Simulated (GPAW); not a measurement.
Entries from a set of simulations; values are calculated unless marked as measured.

**Graphene, current along armchair, 4 cells wide; one C replaced by O: transmission at several levels**

The cell holds 128 atoms: 127 C and 1 O. Cell: a = 9.840 Å, b = 12.000 Å, c = 34.087 Å, α = 90.0°, β = 90.0°, γ = 90.0°. Regions: left lead, 48 atoms (48 C); channel, 32 atoms (31 C and 1 O); right lead, 48 atoms (48 C). Vacuum lies along b. The structure is stacked along c, and the current runs across the ab planes.

- method: GPAW LCAO, PAW setups; Landauer transmission from Green's functions with principal layers (ASE), zero bias (and 1 further level or step)
- program: GPAW 26.7.0
- settings of one run: szp(dzp) basis, PBE, grid spacing 0.18 Å, smearing width 0.1 eV, energies (-1.5, 1.5, 0.075) eV, broadening 0.001 eV, 5×1×2 SCF mesh, 8 k-points along the leads, period 8.52169 Å, temperature 300 K, bias (0.1, 0.2, 0.5, 1, 1.5, 2) V, repeats 2
- cost: 4 runs, 1.8 h in all on 1 thread of Arm Neoverse V1, shared host (the runs of this entry)
- notes: The geometry was built from estimated bond lengths and not relaxed, so the numbers describe this model structure. The currents use the zero-bias T(E) throughout, which holds only while the bias is small against the distance to the nearest feature. Within about eight thermal energies of the Fermi level ln T(E) bends sharply from one computed energy to the next, or the lead’s channel count changes, so the thermal averages, above all the thermopower, rest on an interpolation that may be rough.
- conductance: 0.00626 G₀
- transmission at the Fermi level, mean of the spins: 0.00403
- open channels of the lead there: 0.167

In the szp basis the junction conducts 0.00626 G₀ at 300 K, with T = 0.00403 a spin at the Fermi level; no smaller basis tried comes within 10 % of that conductance. The conductance differs from T at the Fermi level because it averages T(E) over the thermal window, about 0.09 eV wide, in which T changes.

[Hosts, paths, dates, database ids (printed as entryN), source tags and the programs' standing remarks are cut or masked in the printed files.]
